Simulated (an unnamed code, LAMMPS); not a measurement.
# Relaxing amorphous 92HfO2-8Al2O3 (mol %) (76 atoms), part 2 of 4

Aim: bring amorphous 92HfO2-8Al2O3 (mol %) (76 atoms) to a nearby minimum of the energy and see what moves.

unnamed code; Kohn-Sham DFT, PBE, PAW (set soft_2), plane waves.

The cell: 22 Hf, 4 Al and 50 O. The quench rate of 50 K/ps far exceeds what a furnace or splat quench reaches. The starting topology of bonds comes from the classical model. Only the Γ point is sampled in the main run, in a cell whose shortest periodic width is 10 Å. No spin–orbit coupling is included.

So far. Step 3 (Single point at the start): Neighbours are counted within 2.82 Å (O-Hf), 2.19 Å (O-Al).

### Step 4. Cell and atoms relaxed

Cell and atoms are freed together, to release stress as well as forces.

Contents of input.yaml:

```yaml
crystal:
  lattice:
    - [10.0519, 0.0, 0.0]
    - [0.0, 10.0519, 0.0]
    - [0.0, 0.0, 10.0519]
  atoms:
    [... the 76 atom lines of step 3 ...]
kpoints:
  mp_grid: { grid: [1, 1, 1] }
hamiltonian:
  xc: pbe
scf:
  occupations: { method: fermi_dirac, width: 0.025 }
output:
  forces: true
relax:
  f_tol: 0.04
  max_steps: 250
  cell: {}
```

Run with:

```bash
$ dft run input.yaml --threads 4 --pin off --max-ram 8192MiB --backend cpu --events-out ev --progress --plain --runs-dir out
```

Numbers of over 12 decimals in the logs are rounded to 6 here.

The program printed:

```text
[...]
Crystal: 76 atoms, lattice volume = 1015.651 Å³
Basis set: ecut = 420 eV, 19933 PW (Γ), exchange–correlation on 144×144×144 points (8 copies of the dense FFT grid, shifted against one another)
Bands: 531, of which v1, the nominal top of the filled ones, is band 442 counted from 1 (441 counted from 0)
Symmetry: 1 space group operations
[...]
k-points: 1
[...]
SCF iter   1: F=—  HF=-376511.111428 eV  |F-HF|=—  |Δ(HF+E_count)|=         —  Δρ=3.79e-3  dr2=1.54e-1  ethr=1.77e-3  ⟨swp⟩=5.0  Hψ=1663  notcnv=0  defer=53
[...]
SCF iter  11: F=-376511.099386 eV  HF=-376511.099386 eV  |F-HF|=8.38e-9  |Δ(HF+E_count)|=   2.41e-8  Δρ=1.16e-6  dr2=1.67e-8  ethr=1.13e-11  ⟨swp⟩=4.0  Hψ=1599  notcnv=0
SCF 1 converged in 11 iterations: F = -376511.099386 eV  dr2 = 1.67e-8
[...]
relax step   1: F+E_penalty+E_count = -376511.09938555 eV  Δ(F+E_penalty+E_count) = +0.000e0 eV  max|allowed force component| = 1.993e0 eV/Å  Δτ_max = 0.0000 Å  P = -6.236 GPa  Ω = 1015.651 Å³  (11 SCF iters, dr2 threshold 1.00e-7 eV, accepted)
[... from here on, the SCF cycles and remarks between the steps are left out ...]
relax step   2: F+E_penalty+E_count = -376513.02202158 eV  Δ(F+E_penalty+E_count) = -1.923e0 eV  max|allowed force component| = 1.102e0 eV/Å  Δτ_max = 0.1628 Å  P = +2.654 GPa  Ω = 957.578 Å³  energy of the carried Pulay correction = +2.355e-1 eV  (9 SCF iters, dr2 threshold 7.60e-6 eV, accepted)
relax step   3: F+E_penalty+E_count = -376513.67712701 eV  Δ(F+E_penalty+E_count) = -6.551e-1 eV  max|allowed force component| = 7.141e-1 eV/Å  Δτ_max = 0.0807 Å  P = +0.635 GPa  Ω = 970.164 Å³  energy of the carried Pulay correction = +1.833e-1 eV  (7 SCF iters, dr2 threshold 7.60e-6 eV, accepted)
relax step   4: F+E_penalty+E_count = -376514.03352033 eV  Δ(F+E_penalty+E_count) = -3.564e-1 eV  max|allowed force component| = 5.015e-1 eV/Å  Δτ_max = 0.2000 Å  P = -0.224 GPa  Ω = 972.597 Å³  energy of the carried Pulay correction = +1.733e-1 eV  (8 SCF iters, dr2 threshold 7.60e-6 eV, accepted)
relax step   5: F+E_penalty+E_count = -376514.16472111 eV  Δ(F+E_penalty+E_count) = -1.312e-1 eV  max|allowed force component| = 2.398e-1 eV/Å  Δτ_max = 0.2000 Å  P = -0.045 GPa  Ω = 971.104 Å³  energy of the carried Pulay correction = +1.794e-1 eV  (8 SCF iters, dr2 threshold 7.60e-6 eV, accepted)
relax step   6: F+E_penalty+E_count = -376514.30259095 eV  Δ(F+E_penalty+E_count) = -1.379e-1 eV  max|allowed force component| = 2.533e-1 eV/Å  Δτ_max = 0.2000 Å  P = +0.017 GPa  Ω = 971.662 Å³  energy of the carried Pulay correction = +1.771e-1 eV  (8 SCF iters, dr2 threshold 3.59e-6 eV, accepted)
relax step   7: F+E_penalty+E_count = -376514.40945978 eV  Δ(F+E_penalty+E_count) = -1.069e-1 eV  max|allowed force component| = 3.081e-1 eV/Å  Δτ_max = 0.1948 Å  P = -0.054 GPa  Ω = 972.167 Å³  energy of the carried Pulay correction = +1.751e-1 eV  (8 SCF iters, dr2 threshold 4.01e-6 eV, accepted)
relax step   8: F+E_penalty+E_count = -376514.60611698 eV  Δ(F+E_penalty+E_count) = -1.967e-1 eV  max|allowed force component| = 2.235e-1 eV/Å  Δτ_max = 0.2000 Å  P = +0.002 GPa  Ω = 968.448 Å³  energy of the carried Pulay correction = +1.904e-1 eV  (9 SCF iters, dr2 threshold 5.93e-6 eV, accepted)
relax step   9: F+E_penalty+E_count = -376514.65284198 eV  Δ(F+E_penalty+E_count) = -4.672e-2 eV  max|allowed force component| = 1.859e-1 eV/Å  Δτ_max = 0.2000 Å  P = -0.006 GPa  Ω = 968.168 Å³  energy of the carried Pulay correction = +1.915e-1 eV  (8 SCF iters, dr2 threshold 3.12e-6 eV, accepted)
relax step  10: F+E_penalty+E_count = -376514.72335872 eV  Δ(F+E_penalty+E_count) = -7.052e-2 eV  max|allowed force component| = 9.051e-2 eV/Å  Δτ_max = 0.2000 Å  P = +0.049 GPa  Ω = 965.140 Å³  energy of the carried Pulay correction = +2.041e-1 eV  (8 SCF iters, dr2 threshold 2.16e-6 eV, accepted)
relax step  11: F+E_penalty+E_count = -376514.75743396 eV  Δ(F+E_penalty+E_count) = -3.408e-2 eV  max|allowed force component| = 1.719e-1 eV/Å  Δτ_max = 0.2000 Å  P = +0.018 GPa  Ω = 959.771 Å³  energy of the carried Pulay correction = +2.264e-1 eV  (9 SCF iters, dr2 threshold 5.12e-7 eV, accepted)
relax step  12: F+E_penalty+E_count = -376514.76855148 eV  Δ(F+E_penalty+E_count) = -1.112e-2 eV  max|allowed force component| = 1.719e-1 eV/Å  Δτ_max = 0.0307 Å  P = -0.063 GPa  Ω = 960.454 Å³  energy of the carried Pulay correction = +2.235e-1 eV  (7 SCF iters, dr2 threshold 1.85e-6 eV, accepted)
relax step  13: F+E_penalty+E_count = -376514.85099279 eV  Δ(F+E_penalty+E_count) = -8.244e-2 eV  max|allowed force component| = 2.149e-1 eV/Å  Δτ_max = 0.2000 Å  P = +0.075 GPa  Ω = 955.217 Å³  energy of the carried Pulay correction = +2.454e-1 eV  (9 SCF iters, dr2 threshold 1.85e-6 eV, accepted)
relax step  14: F+E_penalty+E_count = -376514.89057850 eV  Δ(F+E_penalty+E_count) = -3.959e-2 eV  max|allowed force component| = 5.890e-1 eV/Å  Δτ_max = 0.1939 Å  P = +0.032 GPa  Ω = 950.479 Å³  energy of the carried Pulay correction = +2.653e-1 eV  (8 SCF iters, dr2 threshold 2.89e-6 eV, accepted)
relax step  15: F+E_penalty+E_count = -376514.92604010 eV  Δ(F+E_penalty+E_count) = -3.546e-2 eV  max|allowed force component| = 9.061e-1 eV/Å  Δτ_max = 0.2000 Å  P = +0.207 GPa  Ω = 947.198 Å³  energy of the carried Pulay correction = +2.791e-1 eV  (8 SCF iters, dr2 threshold 7.60e-6 eV, accepted)
relax step  16: F+E_penalty+E_count = -376515.03023903 eV  Δ(F+E_penalty+E_count) = -1.042e-1 eV  max|allowed force component| = 1.555e-1 eV/Å  Δτ_max = 0.0759 Å  P = -0.041 GPa  Ω = 948.745 Å³  energy of the carried Pulay correction = +2.726e-1 eV  (7 SCF iters, dr2 threshold 7.60e-6 eV, accepted)
relax step  17: F+E_penalty+E_count = -376515.03566202 eV  Δ(F+E_penalty+E_count) = -5.423e-3 eV  max|allowed force component| = 4.796e-2 eV/Å  Δτ_max = 0.0390 Å  P = +0.010 GPa  Ω = 948.686 Å³  energy of the carried Pulay correction = +2.728e-1 eV  (7 SCF iters, dr2 threshold 1.51e-6 eV, accepted)
relax step  18: F+E_penalty+E_count = -376515.03643936 eV  Δ(F+E_penalty+E_count) = -7.773e-4 eV  max|allowed force component| = 1.636e-2 eV/Å  Δτ_max = 0.0262 Å  P = -0.006 GPa  Ω = 948.958 Å³  energy of the carried Pulay correction = +2.717e-1 eV  (7 SCF iters, dr2 threshold 1.44e-7 eV, accepted)
relax step  19: F+E_penalty+E_count = -376514.93139398 eV  Δ(F+E_penalty+E_count) = +1.050e-1 eV  max|allowed force component| = 1.807e-2 eV/Å  Δτ_max = 0.0000 Å  P = -0.212 GPa  Ω = 948.958 Å³  stress off target by 4.86e-1 GPa  SCF on the basis re-selected at this cell (its energy is not comparable with the rows above)  (8 SCF iters)
relax step  20: F+E_penalty+E_count = -376514.94669156 eV  Δ(F+E_penalty+E_count) = -1.530e-2 eV  max|allowed force component| = 4.863e-2 eV/Å  Δτ_max = 0.0317 Å  P = -0.017 GPa  Ω = 947.460 Å³  energy of the carried Pulay correction = +6.583e-3 eV  (7 SCF iters, dr2 threshold 5.90e-7 eV, accepted)
relax step  21: F+E_penalty+E_count = -376514.94878385 eV  Δ(F+E_penalty+E_count) = -2.092e-3 eV  max|allowed force component| = 1.303e-2 eV/Å  Δτ_max = 0.0102 Å  P = +0.005 GPa  Ω = 947.274 Å³  energy of the carried Pulay correction = +7.403e-3 eV  (7 SCF iters, dr2 threshold 1.48e-7 eV, accepted)
relax step  22: F+E_penalty+E_count = -376514.94251066 eV  Δ(F+E_penalty+E_count) = +6.273e-3 eV  max|allowed force component| = 1.305e-2 eV/Å  Δτ_max = 0.0000 Å  P = -0.005 GPa  Ω = 947.274 Å³  stress off target by 4.67e-2 GPa  SCF on the basis re-selected at this cell (its energy is not comparable with the rows above)  (6 SCF iters)
[...]
SCF converged after 6 iterations
Free energy (F): -376514.942511 eV
[...]
Internal energy: -376514.942511 eV  (E = F + TS)
E sigma→0 (E₀):  -376514.942511 eV
Fermi energy:    13.455038 eV
[...]
--- Forces (eV/Å), atoms counted from 1 ---
  atom   1  Hf     0.00630301     0.00410042     0.00291671
  atom   2  Hf     0.00171167    -0.00303895     0.00157743
  atom   3  Hf     0.00189900     0.00194824    -0.00436358
  atom   4  Hf    -0.00111638    -0.00036269     0.00046116
  atom   5  Hf     0.00387245     0.00092454     0.00045891
  atom   6  Hf     0.00117293     0.00118347    -0.00206297
  atom   7  Hf    -0.00212726    -0.00235895     0.00092829
  atom   8  Hf    -0.00149700     0.00126038    -0.00333469
  atom   9  Hf     0.00115165     0.00531246    -0.00262495
  atom  10  Hf    -0.00053305    -0.00054611    -0.00385691
  atom  11  Hf     0.00123804     0.00563551    -0.00199174
  atom  12  Hf     0.00306003     0.00157771    -0.00203140
  atom  13  Hf    -0.00119563    -0.00133357    -0.00013975
  atom  14  Hf     0.00202132    -0.00140526    -0.00059139
[...]
atom  75  O     -0.00269004     0.00408884     0.00056371
  atom  76  O     -0.00094533     0.00630700    -0.00098943
  max |Σ_I F_I| component: 1.86e-5 eV/Å
--- Stress (GPa, compression-positive) ---
       -0.003658       0.011131      -0.036197
        0.011130      -0.031657       0.004521
       -0.036195       0.004518       0.020575
  P = ⅓ Tr σ = -0.0049 GPa (-0.049 kbar)
--- Relaxed structure (20 steps of the walk, 20 accepted, 2 SCFs on fresh bases) ---
  F+E_penalty+E_count = -376514.94251066 eV   max|allowed force component| = 1.305e-2 eV/Å   (the final SCF, on the basis selected at the relaxed cell)
  cell:  # Å, volume = 947.2736 Å³
    - [9.813999, 0.155749, -0.353519]
    - [0.155749, 9.384145, 0.065498]
    - [-0.353519, 0.065498, 10.301703]
  atoms:
    - { symbol: Hf, position: [0.723713, 0.757959, 0.304282] }
    - { symbol: Hf, position: [0.659937, 0.469067, 0.534901] }
    - { symbol: Hf, position: [0.152490, 0.779909, 0.852598] }
    - { symbol: Hf, position: [0.992449, 0.248354, 0.515300] }
[...]
- { symbol: O, position: [0.013510, 0.107210, 0.921102] }
```

Wall time 4 min (4 threads of Intel Xeon 6975P-C (Granite Rapids), shared host); peak memory 1.8 GiB.

Relaxation path:

```
step  energy less that of the first step (eV)  largest force component (eV/Å)  pressure (GPa)  volume (Å³)
   1                                   0.0000                          1.9927           -6.24      1015.65
   2                                  -1.9226                          1.1024            2.65       957.58
   3                                  -2.5777                          0.7141            0.63       970.16
   4                                  -2.9341                          0.5015           -0.22       972.60
   5                                  -3.0653                          0.2398           -0.04       971.10
   6                                  -3.2032                          0.2533            0.02       971.66
   7                                  -3.3101                          0.3081           -0.05       972.17
   8                                  -3.5067                          0.2235            0.00       968.45
   9                                  -3.5535                          0.1859           -0.01       968.17
  10                                  -3.6240                          0.0905            0.05       965.14
  11                                  -3.6580                          0.1719            0.02       959.77
  12                                  -3.6692                          0.1719           -0.06       960.45
  13                                  -3.7516                          0.2149            0.08       955.22
  14                                  -3.7912                          0.5890            0.03       950.48
  15                                  -3.8267                          0.9061            0.21       947.20
  16                                  -3.9309                          0.1555           -0.04       948.75
  17                                  -3.9363                          0.0480            0.01       948.69
  18                                  -3.9371                          0.0164           -0.01       948.96
 19*                                  -3.8320                          0.0181           -0.21       948.96
  20                                  -3.8473                          0.0486           -0.02       947.46
  21                                  -3.8494                          0.0130            0.00       947.27
 22*                                  -3.8431                          0.0130            0.00       947.27
```

Relaxation steps marked * repeat the geometry before them on a plane-wave basis chosen anew for their cell, so energy and pressure can jump there.

```
     cell as run  before   after  change
           a (Å)  10.052   9.822  -2.3 %
           b (Å)  10.052   9.386  -6.6 %
           c (Å)  10.052  10.308  +2.5 %
           α (°)   90.00   89.27  -0.8 %
           β (°)   90.00   94.02  +4.5 %
           γ (°)   90.00   88.16  -2.0 %
volume (Å³/atom)   13.36   12.46  -6.7 %
```

The atoms that moved most (Å, as changes of fractional coordinates times the final cell):

```
atom      dx      dy      dz  length
 O54  -0.562  -0.139   0.640   0.863
 O31  -0.253  -0.087   0.694   0.744
 O58  -0.141   0.676  -0.240   0.731
 O53   0.304   0.275   0.577   0.708
 O29  -0.311   0.465  -0.418   0.698
 O39  -0.415   0.395   0.282   0.639
 O56  -0.290  -0.381   0.411   0.631
 O66   0.003   0.619  -0.052   0.621
```

The relaxation changed the energy by -50.6 meV/atom, and atoms moved by 0.37 Å r.m.s., 0.86 Å at most.

### Step 5. Structure statistics after relaxation

Bonds before and after, by the cutoffs listed below:

```
pair  bonds before  bonds after  mean before (Å)  mean after (Å)  spread before (Å)  spread after (Å)
O-Hf           137          143            2.162           2.159              0.086             0.134
O-Al            17           18            1.814           1.824              0.125             0.063
```

Density 8.47 g/cm³, 12.46 Å³ an atom.

Pair distribution functions g(r), in bins of 0.2 Å:

```
r (Å)  total   O-O  O-Hf  O-Al  Hf-Hf  Hf-Al  Al-Al
 1.70   0.29  0.00  0.00  4.18   0.00   0.00   0.00
 1.90   0.62  0.00  0.53  6.00   0.00   0.00   0.00
 2.10   2.95  0.00  7.76  0.00   0.00   0.00   0.00
 2.30   0.75  0.00  1.98  0.00   0.00   0.00   0.00
 2.50   0.81  1.64  0.27  0.00   0.00   0.00   0.00
 2.70   1.10  2.38  0.05  0.74   0.00   0.00   0.00
 2.90   0.92  1.90  0.09  0.22   0.00   1.00   5.70
 3.10   1.14  1.91  0.21  0.59   0.63   3.55   9.50
 3.30   0.80  0.91  0.25  0.34   2.71   1.53   4.26
 3.50   0.68  0.66  0.33  0.76   1.78   2.08   0.00
 3.70   1.06  0.67  1.03  1.67   2.81   1.25   0.00
 3.90   1.11  0.77  1.22  1.36   2.56   0.28   0.00
 4.10   1.13  1.08  1.20  1.68   0.82   0.52   0.00
 4.30   0.97  0.61  1.50  1.31   0.34   0.46   2.46
 4.50   1.00  0.72  1.51  1.03   0.23   0.62   0.00
```

Bonds by pair of elements; cutoffs follow the first minimum of g(r), held within bounds set by covalent radii, and pairs that aren't listed don't count as bonded:

```
pair A-B  cutoff (Å)  bonds  mean length (Å)  spread (Å)  shortest (Å)  B about A  A about B
    O-Hf        2.82    143             2.16       0.134          1.96       2.86        6.5
    O-Al        2.33     18             1.82       0.063          1.76       0.36        4.5
```

How many atoms have how many bonded neighbours:

```
element  mean  2   3   4  5   6  7  8
     Al   4.5  0   0   2  2   0  0  0
     Hf   6.5  0   0   0  0  12  9  1
      O  3.22  1  37  12  0   0  0  0
```

Bond angles, per cent of each kind in bins of 5°:

```
angle (°)  O-Hf-O  Hf-O-Hf  Al-O-Hf  O-Al-O
    55–60     0.3      0.0      0.0     0.0
    60–65     0.5      0.0      0.0     0.0
    65–70     4.8      0.0      0.0     0.0
    70–75    14.1      0.0      0.0     0.0
    75–80    12.1      0.0      0.0     0.0
    80–85     7.6      0.7      0.0     9.4
    85–90     7.8      4.1      5.6    15.6
    90–95     6.8      7.6     13.9    18.8
   95–100     4.8     15.2     19.4     6.2
  100–105     5.0     14.5      8.3     6.2
  105–110     2.3      6.9     13.9     3.1
  110–115     4.8      7.6      2.8    12.5
  115–120     2.3      4.8      0.0     6.2
  120–125     1.8      6.9     11.1     0.0
  125–130     1.8      5.5      2.8     0.0
  130–135     2.8      9.7     13.9     6.2
  135–140     4.3      9.0      0.0     9.4
  140–145     2.5      2.8      0.0     0.0
  145–150     4.3      2.8      5.6     0.0
  150–155     2.0      0.7      2.8     0.0
  155–160     1.8      1.4      0.0     3.1
  160–165     2.8      0.0      0.0     0.0
  165–170     2.0      0.0      0.0     0.0
  170–175     0.8      0.0      0.0     3.1
  175–180     0.3      0.0      0.0     0.0
```

Bond angles (no mean is given where the spread exceeds 20°):

```
  angle  count  mean (°)  spread (°)
 O-Hf-O    397         -           -
Hf-O-Hf    145       114        17.9
Al-O-Hf     36       111        17.6
 O-Al-O     32         -           -
Al-O-Al      3       118         6.9
```

Bond length by coordination (bonds to H left out):

```
element  coordination  atoms  mean bond length (Å)
     Al             4      2                  1.78
     Al             5      2                  1.85
     Hf             6     12                  2.12
     Hf             7      9                  2.19
     Hf             8      1                  2.29
      O             2      1                  1.99
      O             3     37                  2.08
      O             4     12                  2.21
```

For some of the pairs, g(r) has its first main peak near 2.7 Å (O-O), 2.1 Å (O-Hf), 1.8 Å (O-Al) and 3.1 Å (Hf-Al). Counting bonds as in the table, 50 % of Al atoms have 4 and as many 5, 55 % of Hf atoms have 6 and 74 % of O atoms have 3 bonded neighbours.

(Continued in part 3 of 4.)

[Logs are printed without paths, hosts, clocks, repeated set-up lines and the standing remarks that a program may print on its own settings, such as how far it seeks lower states.]

[Hosts, paths, dates, database ids (printed as entryN), source tags and the programs' standing remarks are cut or masked in the printed files.]
